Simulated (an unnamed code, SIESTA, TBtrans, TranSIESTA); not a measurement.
# Self-consistent current against the zero-bias estimate: atomic chains with a guest or a stretched bond

Is it enough to integrate the zero-bias transmission over the bias window, or must the potential be solved again at each voltage?

Set-up. SIESTA 5.4.2 with TranSIESTA and TBtrans: numerical atomic orbitals, PseudoDojo norm-conserving files converted to PSML, energy shift 0.01 Ry unless named, half-infinite leads by self-energies, 300 K. The conductance is the thermal mean of T(E) in units of G0 = 2e²/h for one cell. The bias was raised in steps, each from the density of the step before; the estimate integrates the zero-bias T(E) between Fermi functions at ±V/2. Currents hold both spins. Functional and basis are listed by row.

The runs side by side:

```
row                                   junction        level  relaxed  T(E_F) / channels  G (G0)  bias (V)  current, self-consistent  current, fixed T(E)  ratio
  1            C chain with one N atom in line     PBE, DZP       no               0.93    1.85      1.00                    143 μA               143 μA  0.998
  2  Pb chain with one bond drawn out by 0.5 Å  PBEsol, DZP       no               0.87    2.61      1.50                    165 μA               267 μA  0.620
  3            K chain with one C atom in line     LDA, DZP       no               0.81   0.807     0.700                   35.6 μA              43.1 μA  0.825
  4        Sb chain with CO on top of one atom     PBE, SZP       no               0.69    2.06     0.700                    107 μA               111 μA  0.970
  5             C4 chain between two Bi chains     LDA, DZP      yes               0.67    2.00    −0.900                   −128 μA              −135 μA  0.955
  6  Al chain with one bond drawn out by 0.8 Å     PBE, DZP       no               0.63    1.26     0.900                   14.5 μA              72.3 μA  0.201
  7            CO in line between two C chains     PBE, DZP      yes               0.59    1.19      1.00                   93.0 μA              92.2 μA   1.01
  8                   2 Pd atoms in a Nb chain     PBE, DZP       no               0.23    1.40     0.700                   75.0 μA              76.0 μA  0.986
  9           Ta chain with one S atom in line     PBE, DZP      yes               0.17    1.01      1.20                   92.9 μA              93.8 μA  0.990
 10           H2 in line between two Al chains     PBE, DZP      yes               0.11   0.229      1.00                   2.62 μA              15.1 μA  0.174
```

**Answer.** At the last voltage that each sweep reached, the one shown, the fixed zero-bias T(E) gives the self-consistent current within 10 % for 6 of the 10 junctions; the ratios run from 0.174 to 1.01. It misses most for row 10 (H2 in line between two Al chains), where the self-consistent current is 0.174 times the estimate. The ratio is under 0.95 in 4 rows and over 1.05 in 0. Two things that the fixed curve leaves out can lower the current: the leads' bands slide against each other under bias and overlap less, and the bridge's levels move with the potential; they were not told apart here. Plain Ohm's law, I = G V, can be checked by hand: row 1 gives 1.85 × 77.48 µS × 1.00 V = 143 μA against 143 μA; over all rows the current is 0.148 to 1.01 times that.

**Limits.** Levels and top voltages differ between rows. No row is spin-polarised, though low-coordinated Nb, Pd and Ta can carry moments. Lone O2, N, B, C or O guests can be open-shell. Sweeps over 0.15 electron out of balance at that voltage are left out. Ratios at lower voltages can lie on the other side of 1; relaxations ran at DZP. No spin-orbit coupling; semilocal levels. Transport is coherent: no heating, no vibrations, atoms held under bias. Of the 420 sessions of this class, the number left out whole is 136, for an early edition of the runs, faulty files, no convergence, a gapped lead or one at a band edge, G over 15 % from T(E_F), a Fermi level near vacuum, forces over 9 eV/Å or a relaxation far from its end, over 0.1 electron out of balance, couplings past the next layer or a poor join to the electrodes, a rerun that disagreed, or no guest. 63 sessions, partly the same, have records that are kept apart from joined tables.

Wall times in the study that this comes from, which may hold more runs than are used here, on shared hosts:

| program | run | level | formula | atoms | k-mesh | basis | transverse mesh | hardware | runs | wall time |
| --- | --- | --- | --- | --- | --- | --- | --- | --- | --- | --- |
| SIESTA | SCF | PBE | C; Al | 4 to 6 | 1×1×2 | DZP | 1×1 | 1 thread of Intel Xeon Platinum 8259CL at 2.50GHz (Skylake/Cascade Lake) | 2 | 18 to 21 s each |
| TranSIESTA | SCF | PBE | C16N; Al | 12 to 17 | 1×1×2 | DZP | 1×1 | 1 thread of Intel Xeon Platinum 8259CL at 2.50GHz (Skylake/Cascade Lake) | 4 | 83 s to 2.7 min each |
| TBtrans | transmission | PBE | C16N; Al | 12 to 17 | 1×1×2 | DZP | 1×1 | 1 thread of Intel Xeon Platinum 8259CL at 2.50GHz (Skylake/Cascade Lake) | 7 | 4.7 to 13 s each |
| SIESTA | SCF | PBEsol | Pb | 3 | 1×1×2 | DZP | 1×1 | 2 MPI ranks of Arm Neoverse V1 | 1 | 7.4 s |
| TranSIESTA | SCF | PBEsol | Pb | 10 | 1×1×2 | DZP | 1×1 | 2 MPI ranks of Arm Neoverse V1 | 2 | 32 to 35 s each |
| TBtrans | transmission | PBEsol | Pb | 10 | 1×1×2 | DZP | 1×1 | 2 MPI ranks of Arm Neoverse V1 | 7 | 2.3 s each |
| SIESTA | SCF | LDA | K | 2 | 1×1×2 | DZP | 1×1 | 2 MPI ranks of Arm Neoverse N1 | 1 | 5.9 s |
| TranSIESTA | SCF | LDA | K8C | 9 | 1×1×2 | DZP | 1×1 | 2 MPI ranks of Arm Neoverse N1 | 2 | 92 s to 2 min each |
| TBtrans | transmission | LDA | K8C | 9 | 1×1×2 | DZP | 1×1 | 2 MPI ranks of Arm Neoverse N1 | 5 | 0.86 to 0.9 s each |
| SIESTA | SCF | PBE | Sb; Nb | 3 to 4 | 1×1×2 | SZP; DZP | 1×1 | 2 MPI ranks of Arm Neoverse V1 | 2 | 5.8 to 10 s each |
| TranSIESTA | SCF | PBE | Sb11CO; Nb6Pd | 13 to 14 | 1×1×2 | SZP; DZP | 1×1 | 2 MPI ranks of Arm Neoverse V1 | 4 | 22 to 96 s each |
| TBtrans | transmission | PBE | Sb11CO; Nb6Pd | 13 to 14 | 1×1×2 | SZP; DZP | 1×1 | 2 MPI ranks of Arm Neoverse V1 | 10 | 1.6 to 5.4 s each |
| SIESTA | relaxation | LDA | Bi5C2 | 14 | 1×1×3 | DZP | – | 2 MPI ranks of Arm Neoverse V2 | 1 | 1.9 min |
| SIESTA | SCF | LDA | Bi | 3 | 1×1×2 | DZP | 1×1 | 2 MPI ranks of Arm Neoverse V2 | 1 | 3.2 s |
| TranSIESTA | SCF | LDA | Bi5C2 | 14 | 1×1×2 | DZP | 1×1 | 2 MPI ranks of Arm Neoverse V2 | 2 | 13 to 20 s each |
| TBtrans | transmission | LDA | Bi5C2 | 14 | 1×1×2 | DZP | 1×1 | 2 MPI ranks of Arm Neoverse V2 | 4 | 2.2 s each |
| SIESTA | relaxation | PBE | C17O; Al6H | 14 to 18 | 1×1×3 to 1×1×4 | DZP | – | 2 MPI ranks of Intel Xeon Platinum 8375C at 2.90GHz (Ice Lake) | 2 | 3 to 3.8 min each |
| SIESTA | SCF | PBE | C; Al | 4 to 6 | 1×1×2 | DZP | 1×1 | 2 MPI ranks of Intel Xeon Platinum 8375C at 2.90GHz (Ice Lake) | 2 | 6 to 8 s each |
| TranSIESTA | SCF | PBE | C17O; Al6H | 14 to 18 | 1×1×2 | DZP | 1×1 | 2 MPI ranks of Intel Xeon Platinum 8375C at 2.90GHz (Ice Lake) | 4 | 24 to 62 s each |
| TBtrans | transmission | PBE | C17O; Al6H | 14 to 18 | 1×1×2 | DZP | 1×1 | 2 MPI ranks of Intel Xeon Platinum 8375C at 2.90GHz (Ice Lake) | 6 | 1.9 to 5.2 s each |
| SIESTA | relaxation | PBE | Ta12S | 13 | 1×1×3 | DZP | – | 2 MPI ranks of Arm Neoverse V2 | 1 | 3.2 min |
| SIESTA | SCF | PBE | Ta | 4 | 1×1×2 | DZP | 1×1 | 2 MPI ranks of Arm Neoverse V2 | 1 | 7.6 s |
| TranSIESTA | SCF | PBE | Ta12S | 13 | 1×1×2 | DZP | 1×1 | 2 MPI ranks of Arm Neoverse V2 | 2 | 54 to 58 s each |
| TBtrans | transmission | PBE | Ta12S | 13 | 1×1×2 | DZP | 1×1 | 2 MPI ranks of Arm Neoverse V2 | 5 | 4.9 to 5.1 s each |

Each time is that of one step. Some steps read the files of earlier runs, which need not all be listed here.

[Logs are printed without paths, hosts, clocks, repeated set-up lines and the standing remarks that a program may print on its own settings, such as how far it seeks lower states.]
